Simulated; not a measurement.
# Offsets and T(E) for CaTiO3/CaSnO3, part 4 of 5

Aim: the band alignment of CaTiO3/CaSnO3 and what a thin layer of the second crystal passes. The lead is CaTiO3 perovskite(001) and the layer set into it CaSnO3 perovskite(001), on a common net of side 3.975 Å (+2.2 % and -2.1 % against typed lattice constants near PBE's). Layer spacings come from each crystal relaxed along the normal on that net, and the joins take the mean spacing. The first steps treat the bulk crystals alone. LDA has lattice constants of its own, so the true strain differs.

LDA DFT, plane waves, PAW files (the session's first sound run).

So far. Step 8 (Transmission through the layer, stack CaTiO3 10 / …): At the listed wavevectors the lead's channels close after -0.03 eV and open again at +1.79 eV (grid energies). At +1.99 eV, 0.2 eV over the upper of these grid energies, the mean transmission is 3.0e-8, and at -0.23 eV it is 0.73. In the worse lead the potential repeats within 22 meV, which the program lets pass. Step 10 (Band offsets): The valence offset is -0.16 eV.

### Step 12. Relaxation

This step: LDA DFT, plane waves, PAW files.

The stack is relaxed at a fixed cell, since the spacings at the joins were only estimated. The total length stays as laid. The atoms in the middle of the lead are held.

Input file input.yaml:

```yaml
crystal:
  lattice:
    - [3.975, 0.0, 0.0]
    - [0.0, 3.975, 0.0]
    - [0.0, 0.0, 30.5702853929]
  atoms:
    - { symbol: O, position: [0.5, 0.0, 0.0] }
    - { symbol: O, position: [0.0, 0.5, 0.0] }
    - { symbol: Ti, position: [0.5, 0.5, 0.0] }
    - { symbol: O, position: [0.5, 0.5, 0.0609208262] }
    - { symbol: Ca, position: [0.0, 0.0, 0.0609208262] }
    - { symbol: O, position: [0.5, 0.0, 0.1218416524] }
    - { symbol: O, position: [0.0, 0.5, 0.1218416524] }
    - { symbol: Ti, position: [0.5, 0.5, 0.1218416524] }
    - { symbol: O, position: [0.5, 0.5, 0.1827624786] }
    - { symbol: Ca, position: [0.0, 0.0, 0.1827624786] }
    - { symbol: O, position: [0.5, 0.0, 0.2436833048] }
    - { symbol: O, position: [0.0, 0.5, 0.2436833048] }
    - { symbol: Ti, position: [0.5, 0.5, 0.2436833048] }
    - { symbol: O, position: [0.5, 0.5, 0.304604131] }
    - { symbol: Ca, position: [0.0, 0.0, 0.304604131] }
    - { symbol: O, position: [0.5, 0.0, 0.3655249572] }
    - { symbol: O, position: [0.0, 0.5, 0.3655249572] }
    - { symbol: Ti, position: [0.5, 0.5, 0.3655249572] }
    - { symbol: O, position: [0.5, 0.5, 0.4264457834] }
    - { symbol: Ca, position: [0.0, 0.0, 0.4264457834] }
    - { symbol: O, position: [0.5, 0.0, 0.4873666096] }
    - { symbol: O, position: [0.0, 0.5, 0.4873666096] }
    - { symbol: Ti, position: [0.5, 0.5, 0.4873666096] }
    - { symbol: O, position: [0.5, 0.5, 0.5482874358] }
    - { symbol: Ca, position: [0.0, 0.0, 0.5482874358] }
    - { symbol: O, position: [0.5, 0.0, 0.6113138271] }
    - { symbol: O, position: [0.0, 0.5, 0.6113138271] }
    - { symbol: Sn, position: [0.5, 0.5, 0.6113138271] }
    - { symbol: O, position: [0.5, 0.5, 0.6764457834] }
    - { symbol: Ca, position: [0.0, 0.0, 0.6764457834] }
    - { symbol: O, position: [0.5, 0.0, 0.7415777397] }
    - { symbol: O, position: [0.0, 0.5, 0.7415777397] }
    - { symbol: Sn, position: [0.5, 0.5, 0.7415777397] }
    - { symbol: O, position: [0.5, 0.5, 0.8067096961] }
    - { symbol: Ca, position: [0.0, 0.0, 0.8067096961] }
    - { symbol: O, position: [0.5, 0.0, 0.8718416524] }
    - { symbol: O, position: [0.0, 0.5, 0.8718416524] }
    - { symbol: Sn, position: [0.5, 0.5, 0.8718416524] }
    - { symbol: O, position: [0.5, 0.5, 0.9369736087] }
    - { symbol: Ca, position: [0.0, 0.0, 0.9369736087] }
kpoints:
  mp_grid: { grid: [6, 6, 1] }
scf:
  occupations: { method: fixed }
  max_iter: 120
hamiltonian:
  xc: lda
relax:
  f_tol: 0.03
  max_steps: 40
  constraints: [{ sites: [5, 6, 7, 8, 9, 10, 11, 12, 13, 14, 15, 16, 17, 18, 19] }]
output:
  forces: true
```

Command:

```console
$ dft run input.yaml --threads 8 --pin off --max-ram 20480MiB --backend cpu --events-out ev --progress --plain --runs-dir out
```

Numbers of over 12 decimals in the logs are rounded to 6 here.

What it wrote:

```text
[...]
Crystal: 40 atoms, lattice volume = 483.030 Å³
Basis set: ecut = 420 eV, 9447 PW (Γ)
Bands: 203, of which v1, the nominal top of the filled ones, is band 163 counted from 1 (162 counted from 0)
Symmetry: 8 space group operations
[...]
k-points: 10 of 36
[...]
SCF iter   1: F=—  HF=-57449.134081 eV  |F-HF|=—  |Δ(HF+E_count)|=         —  Δρ=1.94e-2  dr2=1.69e0  ethr=1.77e-3  ⟨swp⟩=4.9  Hψ=7066  notcnv=0  defer=357
[...]
SCF iter   7: F=-57448.727055 eV  HF=-57448.727061 eV  |F-HF|=5.94e-6  |Δ(HF+E_count)|=   3.70e-7  Δρ=5.42e-5  dr2=1.25e-5  ethr=6.90e-9  ⟨swp⟩=4.9  Hψ=6143  notcnv=0
SCF 1 converged in 7 iterations: F = -57448.727055 eV  dr2 = 1.25e-5
[...]
relax step   1: F+E_penalty+E_count = -57448.72705548 eV  Δ(F+E_penalty+E_count) = +0.000e0 eV  max|allowed force component| = 1.312e0 eV/Å  Δτ_max = 0.0000 Å  (7 SCF iters, dr2 threshold 2.25e-5 eV, accepted)
[...]
SCF iter   6: F=-57448.800537 eV  HF=-57448.800558 eV  |F-HF|=2.08e-5  |Δ(HF+E_count)|=   4.90e-5  Δρ=9.95e-5  dr2=4.07e-5  ethr=3.07e-8  ⟨swp⟩=3.0  Hψ=6739  notcnv=0
SCF 2 converged in 6 iterations: F = -57448.800537 eV  dr2 = 4.07e-5
[...]
relax step   2: F+E_penalty+E_count = -57448.80053723 eV  Δ(F+E_penalty+E_count) = -7.348e-2 eV  max|allowed force component| = 1.004e0 eV/Å  Δτ_max = 0.1297 Å  (6 SCF iters, dr2 threshold 1.00e-4 eV, accepted)
SCF iter   1: F=—  HF=-57448.830787 eV  |F-HF|=—  |Δ(HF+E_count)|=         —  Δρ=4.28e-3  dr2=7.04e-2  ethr=3.46e-4  ⟨swp⟩=4.7  Hψ=4266  notcnv=0  defer=365
[...]
SCF iter   6: F=-57448.810820 eV  HF=-57448.810825 eV  |F-HF|=4.74e-6  |Δ(HF+E_count)|=   1.22e-5  Δρ=4.27e-5  dr2=8.13e-6  ethr=1.93e-8  ⟨swp⟩=4.0  Hψ=6037  notcnv=0
SCF 3 converged in 6 iterations: F = -57448.810820 eV  dr2 = 8.13e-6
[...]
relax step   3: F+E_penalty+E_count = -57448.81081989 eV  Δ(F+E_penalty+E_count) = -1.028e-2 eV  max|allowed force component| = 1.046e0 eV/Å  Δτ_max = 0.0606 Å  (6 SCF iters, dr2 threshold 6.30e-5 eV, accepted)
[...]
relax step   4: F+E_penalty+E_count = -57448.83543633 eV  Δ(F+E_penalty+E_count) = -2.462e-2 eV  max|allowed force component| = 1.236e-1 eV/Å  Δτ_max = 0.0250 Å  (5 SCF iters, dr2 threshold 1.00e-4 eV, accepted)
[...]
relax step   5: F+E_penalty+E_count = -57448.83616984 eV  Δ(F+E_penalty+E_count) = -7.335e-4 eV  max|allowed force component| = 2.543e-2 eV/Å  Δτ_max = 0.0095 Å  (5 SCF iters, dr2 threshold 9.54e-7 eV, accepted)
[...]
SCF iter   3: F=-57448.836170 eV  HF=-57448.836170 eV  |F-HF|=2.57e-8  |Δ(HF+E_count)|=   1.60e-9  Δρ=4.45e-6  dr2=9.35e-8  ethr=3.07e-11  ⟨swp⟩=4.0  Hψ=5998  notcnv=0
SCF 6 converged in 3 iterations: F = -57448.836170 eV  dr2 = 9.35e-8
relax step   6: F+E_penalty+E_count = -57448.83617010 eV  Δ(F+E_penalty+E_count) = -2.547e-7 eV  max|allowed force component| = 2.552e-2 eV/Å  Δτ_max = 0.0000 Å  (3 SCF iters, accepted)
SCF converged after 3 iterations
Free energy (F): -57448.836170 eV
[...]
Internal energy: -57448.836170 eV  (E = F + TS)
E sigma→0 (E₀):  -57448.836170 eV
Fermi energy:    8.814222 eV
[...]
--- Forces (eV/Å), atoms counted from 1 ---
  atom   1  O      0.00000000     0.00000000    -0.00033991
  atom   2  O     -0.00000000     0.00000000    -0.00033991
  atom   3  Ti     0.00000000     0.00000000     0.00001578
  atom   4  O     -0.00000000     0.00000000    -0.00081078
  atom   5  Ca     0.00000000     0.00000000     0.00369891
  atom   6  O      0.00000000     0.00000000     0.00795826
  atom   7  O      0.00000000     0.00000000     0.00795826
  atom   8  Ti     0.00000000     0.00000000    -0.06803227
  atom   9  O     -0.00000000     0.00000000    -0.01254108
  atom  10  Ca    -0.00000000     0.00000000     0.03894221
  atom  11  O      0.00000000     0.00000000    -0.00959198
  atom  12  O      0.00000000     0.00000000    -0.00959198
  atom  13  Ti    -0.00000000     0.00000000     0.03350796
  atom  14  O      0.00000000     0.00000000    -0.02713994
  atom  15  Ca    -0.00000000     0.00000000     0.01036937
  atom  16  O      0.00000000     0.00000000    -0.01148132
  atom  17  O      0.00000000     0.00000000    -0.01148132
  atom  18  Ti     0.00000000     0.00000000     0.05989883
  atom  19  O     -0.00000000     0.00000000     0.07746209
  atom  20  Ca    -0.00000000     0.00000000    -0.09403624
  atom  21  O      0.00000000     0.00000000    -0.00743450
  atom  22  O     -0.00000000     0.00000000    -0.00743450
  atom  23  Ti     0.00000000     0.00000000     0.02552070
  atom  24  O      0.00000000     0.00000000    -0.01893415
  atom  25  Ca    -0.00000000     0.00000000     0.00691847
  atom  26  O      0.00000000     0.00000000    -0.00291994
  atom  27  O      0.00000000     0.00000000    -0.00291994
  atom  28  Sn    -0.00000000     0.00000000     0.01119887
  atom  29  O     -0.00000000     0.00000000    -0.00988872
  atom  30  Ca     0.00000000     0.00000000     0.00902490
  atom  31  O      0.00000000     0.00000000    -0.00424449
  atom  32  O      0.00000000     0.00000000    -0.00424449
  atom  33  Sn     0.00000000     0.00000000     0.00812332
  atom  34  O     -0.00000000     0.00000000    -0.01094718
  atom  35  Ca     0.00000000     0.00000000     0.01213305
  atom  36  O     -0.00000000     0.00000000    -0.01191731
  atom  37  O      0.00000000     0.00000000    -0.01191731
  atom  38  Sn    -0.00000000     0.00000000     0.01150265
  atom  39  O     -0.00000000     0.00000000    -0.00030475
  atom  40  Ca     0.00000000     0.00000000     0.01443533
  max |Σ_I F_I| component: 1.75e-4 eV/Å
--- Relaxed structure (6 steps of the walk, 6 accepted, 0 SCFs on fresh bases) ---
  F+E_penalty+E_count = -57448.83617010 eV   max|allowed force component| = 2.552e-2 eV/Å
  atoms:
    - { symbol: O, position: [0.5, 0.0, 0.000274115] }
    - { symbol: O, position: [0, 0.5, 0.000274115] }
    - { symbol: Ti, position: [0.5, 0.5, -0.000237338] }
    - { symbol: O, position: [0.5, 0.5, 0.060968] }
    - { symbol: Ca, position: [0, 0.0, 0.061779] }
    - { symbol: O, position: [0.5, 0.0, 0.121842] }
    - { symbol: O, position: [0.0, 0.5, 0.121842] }
    - { symbol: Ti, position: [0.5, 0.5, 0.121842] }
    - { symbol: O, position: [0.5, 0.5, 0.182762] }
    - { symbol: Ca, position: [0.0, 0.0, 0.182762] }
    - { symbol: O, position: [0.5, 0.0, 0.243683] }
    - { symbol: O, position: [0.0, 0.5, 0.243683] }
    - { symbol: Ti, position: [0.5, 0.5, 0.243683] }
    - { symbol: O, position: [0.5, 0.5, 0.304604131] }
    - { symbol: Ca, position: [0.0, 0.0, 0.304604131] }
    - { symbol: O, position: [0.5, 0.0, 0.365525] }
    - { symbol: O, position: [0.0, 0.5, 0.365525] }
    - { symbol: Ti, position: [0.5, 0.5, 0.365525] }
    - { symbol: O, position: [0.5, 0.5, 0.4264457834] }
    - { symbol: Ca, position: [0.0, 0.0, 0.4264457834] }
    - { symbol: O, position: [0.5, 0.0, 0.487104] }
    - { symbol: O, position: [0, 0.5, 0.487104] }
    - { symbol: Ti, position: [0.5, 0.5, 0.487576] }
    - { symbol: O, position: [0.5, 0.5, 0.548077] }
    - { symbol: Ca, position: [0, 0.0, 0.545952] }
    - { symbol: O, position: [0.5, 0.0, 0.612976] }
    - { symbol: O, position: [0, 0.5, 0.612976] }
    - { symbol: Sn, position: [0.5, 0.5, 0.613514] }
    - { symbol: O, position: [0.5, 0.5, 0.678540] }
    - { symbol: Ca, position: [0, 0.0, 0.678257] }
    - { symbol: O, position: [0.5, 0.0, 0.743676] }
    - { symbol: O, position: [0, 0.5, 0.743676] }
    - { symbol: Sn, position: [0.5, 0.5, 0.743711] }
    - { symbol: O, position: [0.5, 0.5, 0.808877] }
    - { symbol: Ca, position: [0, 0.0, 0.809261] }
    - { symbol: O, position: [0.5, 0.0, 0.874414] }
    - { symbol: O, position: [0, 0.5, 0.874414] }
    - { symbol: Sn, position: [0.5, 0.5, 0.873900] }
    - { symbol: O, position: [0.5, 0.5, 0.939336] }
    - { symbol: Ca, position: [0, 0.0, 0.941714] }
```

Elapsed: 76 s, on 8 threads of Arm Neoverse V1, shared host; peak memory 3.3 GiB.

The steps of the relaxation:

```tsv
step	energy less that of the first step (eV)	largest force component (eV/Å)
1	0.0000	1.3119
2	-0.0735	1.0037
3	-0.0838	1.0461
4	-0.1084	0.1236
5	-0.1091	0.0254
6	-0.1091	0.0255
```

The run keeps the 8 symmetry operations that it works with, so distortions that break them were not tested.

The atoms that moved most (Å):

```tsv
atom	dx	dy	dz	length
Ca40	0.000	0.000	0.145	0.145
O36	0.000	0.000	0.079	0.079
O37	0.000	0.000	0.079	0.079
Ca35	0.000	0.000	0.078	0.078
O39	0.000	0.000	0.072	0.072
Ca25	0.000	0.000	-0.071	0.071
Sn28	0.000	0.000	0.067	0.067
O34	0.000	0.000	0.066	0.066
```

This step gave:

* free energy: -57448.8362 eV
* Fermi energy: 8.814 eV

The largest force component on a free atom ends at 0.026 eV/Å.

### Step 13. T(E) with relaxed joins

This step: LDA DFT, plane waves, PAW files; ballistic transmission by layer matching, the first crystal as both leads.

T(E) again on the relaxed positions.

Input file input.yaml:

```yaml
crystal:
  lattice:
    - [3.975, 0.0, 0.0]
    - [0.0, 3.975, 0.0]
    - [0.0, 0.0, 30.5702853929]
  atoms:
    - { symbol: O, position: [0.5, 0.0, 0.0002741148] }
    - { symbol: O, position: [0.0, 0.5, 0.0002741148] }
    - { symbol: Ti, position: [0.5, 0.5, -0.0002373378] }
    - { symbol: O, position: [0.5, 0.5, 0.0609676581] }
    - { symbol: Ca, position: [0.0, 0.0, 0.0617786812] }
    - { symbol: O, position: [0.5, 0.0, 0.1218416524] }
    - { symbol: O, position: [0.0, 0.5, 0.1218416524] }
    - { symbol: Ti, position: [0.5, 0.5, 0.1218416524] }
    - { symbol: O, position: [0.5, 0.5, 0.1827624786] }
    - { symbol: Ca, position: [0.0, 0.0, 0.1827624786] }
    - { symbol: O, position: [0.5, 0.0, 0.2436833048] }
    - { symbol: O, position: [0.0, 0.5, 0.2436833048] }
    - { symbol: Ti, position: [0.5, 0.5, 0.2436833048] }
    - { symbol: O, position: [0.5, 0.5, 0.304604131] }
    - { symbol: Ca, position: [0.0, 0.0, 0.304604131] }
    - { symbol: O, position: [0.5, 0.0, 0.3655249572] }
    - { symbol: O, position: [0.0, 0.5, 0.3655249572] }
    - { symbol: Ti, position: [0.5, 0.5, 0.3655249572] }
    - { symbol: O, position: [0.5, 0.5, 0.4264457834] }
    - { symbol: Ca, position: [0.0, 0.0, 0.4264457834] }
    - { symbol: O, position: [0.5, 0.0, 0.4871039922] }
    - { symbol: O, position: [0.0, 0.5, 0.4871039922] }
    - { symbol: Ti, position: [0.5, 0.5, 0.4875762848] }
    - { symbol: O, position: [0.5, 0.5, 0.5480766728] }
    - { symbol: Ca, position: [0.0, 0.0, 0.54595174] }
    - { symbol: O, position: [0.5, 0.0, 0.6129763039] }
    - { symbol: O, position: [0.0, 0.5, 0.6129763039] }
    - { symbol: Sn, position: [0.5, 0.5, 0.6135144039] }
    - { symbol: O, position: [0.5, 0.5, 0.6785397425] }
    - { symbol: Ca, position: [0.0, 0.0, 0.6782569439] }
    - { symbol: O, position: [0.5, 0.0, 0.7436760026] }
    - { symbol: O, position: [0.0, 0.5, 0.7436760026] }
    - { symbol: Sn, position: [0.5, 0.5, 0.7437113772] }
    - { symbol: O, position: [0.5, 0.5, 0.8088766873] }
    - { symbol: Ca, position: [0.0, 0.0, 0.8092606273] }
    - { symbol: O, position: [0.5, 0.0, 0.8744138261] }
    - { symbol: O, position: [0.0, 0.5, 0.8744138261] }
    - { symbol: Sn, position: [0.5, 0.5, 0.8738997691] }
    - { symbol: O, position: [0.5, 0.5, 0.9393355477] }
    - { symbol: Ca, position: [0.0, 0.0, 0.9417135683] }
kpoints:
  mp_grid: { grid: [6, 6, 1] }
scf:
  occupations: { method: fixed }
  max_iter: 120
hamiltonian:
  xc: lda
output:
  eigenvalues: true
  dos: null
  transmission:
    leads: [[10, 15]]
    kpoints: [[0.0, 0.0], [0.5, 0.5]]
    e_range: [-1.5, 3.7]
    de: 0.07
  write_potential: true
  write_density: true
  volumetric_format: npy
checkpoint:
  write: relaxed.run
  compress: false
  write_wavefunctions: false
```

What it wrote:

```text
[...]
Crystal: 40 atoms, lattice volume = 483.030 Å³
Basis set: ecut = 420 eV, 9447 PW (Γ)
Bands: 203, of which v1, the nominal top of the filled ones, is band 163 counted from 1 (162 counted from 0)
Symmetry: 8 space group operations
[...]
k-points: 10 of 36
[...]
SCF iter   1: F=—  HF=-57449.241713 eV  |F-HF|=—  |Δ(HF+E_count)|=         —  Δρ=1.93e-2  dr2=1.67e0  ethr=1.77e-3  ⟨swp⟩=4.6  Hψ=7384  notcnv=0  defer=349
[...]
SCF iter  10: F=-57448.836170 eV  HF=-57448.836170 eV  |F-HF|=1.41e-8  |Δ(HF+E_count)|=   5.39e-8  Δρ=2.66e-6  dr2=2.98e-8  ethr=3.07e-11  ⟨swp⟩=20.9  Hψ=13117  notcnv=0
SCF 1 converged in 10 iterations: F = -57448.836170 eV  dr2 = 2.98e-8
[...]
transmission: 17 of 94 steps passed
transmission: 28 of 94 steps passed
[...]
transmission: 94 of 94 steps passed
SCF converged after 10 iterations
Free energy (F): -57448.836170 eV
[...]
Internal energy: -57448.836170 eV  (E = F + TS)
E sigma→0 (E₀):  -57448.836170 eV
Fermi energy:    8.814265 eV
[...]
--- Band table (eV; the first three rows and the last of 10) ---
  k-point 0: bands = [... 159 lower, 8.2164, 8.2545, 8.3285, 8.3285, 10.5540, 10.5734, 10.6425, 10.7168, ... 36 higher]
  k-point 1: bands = [... 159 lower, 7.9547, 8.0437, 8.1968, 8.2070, 10.9155, 11.0906, 11.1044, 11.1452, ... 36 higher]
  k-point 2: bands = [... 159 lower, 8.2205, 8.3423, 8.3913, 8.4214, 10.9922, 11.4543, 11.9582, 11.9695, ... 36 higher]
  k-point 9: bands = [... 159 lower, 8.7593, 8.7837, 8.8143, 8.8143, 12.4885, 12.4885, 12.6102, 12.6102, ... 36 higher]
--- Transmission ---
  basis      : 137 plane waves across, 47 finite elements along
  points     : 2, as listed
[...]
channels       : 0.000000e0 a spin
[...]
slowest decay  : 0.2360 /Å at (0.0000, 0.0000)
  junction   : crystal 0 to crystal 0, 12.80 to 39.65 Å
    transmission   : 0.000000e0 a spin
[...]
```

It took 37 s on 8 threads; peak memory 3.5 GiB.

The run converged, but its result is set aside: the leads' potential steps by 310 meV from one period to the next, far too much for a lead.

### Step 14. Band offsets on the relaxed joins

This step: Band offsets by the line-up of averaged potentials, LDA DFT, plane waves, PAW files.

The spacings at the joins set the interface dipole, so the alignment is repeated on the relaxed stack.

Input file align.yaml:

```yaml
offset:
  left:
    bulk: { run: CaTiO3.run }
    window: [5.298, 11.528]
    period: 3.7247
  right:
    bulk: { run: CaSnO3.run }
    window: [21.643, 25.625]
    period: 3.9822
  interface: { run: relaxed.run, axis: 3 }
```

Command:

```console
$ dft align-bands align.yaml -- --threads 8 --pin off
```

What it wrote:

```text
valence offset -0.096 eV, conduction offset +0.271 eV (right less left)
[...]
line-up +1.1620 eV
[...]
```

The job ended after 0.08 s (8 threads).

Numbers from this step:

```yaml
valence_band_offset: -0.09567 eV
conduction_band_offset: 0.2707 eV
line_up_of_the_mean_potentials: 1.162 eV
climb_of_the_potential_across_the_left_window: 0.03508 eV
climb_of_the_potential_across_the_right_window: 0.03185 eV
```

The valence offset is -0.10 eV. The program warns that the averaged potential varies by up to 0.055 eV inside a window, over its limit of 0.03 eV, so these middles are not quite bulk-like. By hand: the valence edge lies +4.290 eV from the mean potential in the first crystal and +3.032 eV in the second, and the means differ by +1.162 eV across the join, so the offset is (+3.032) − (+4.290) + (+1.162) = -0.096 eV.

(Continued in part 5 of 5.)

[Logs are printed without paths, hosts, clocks, repeated set-up lines and the standing remarks that a program may print on its own settings, such as how far it seeks lower states.]

[Hosts, paths, dates, database ids (printed as entryN), source tags and the programs' standing remarks are cut or masked in the printed files.]
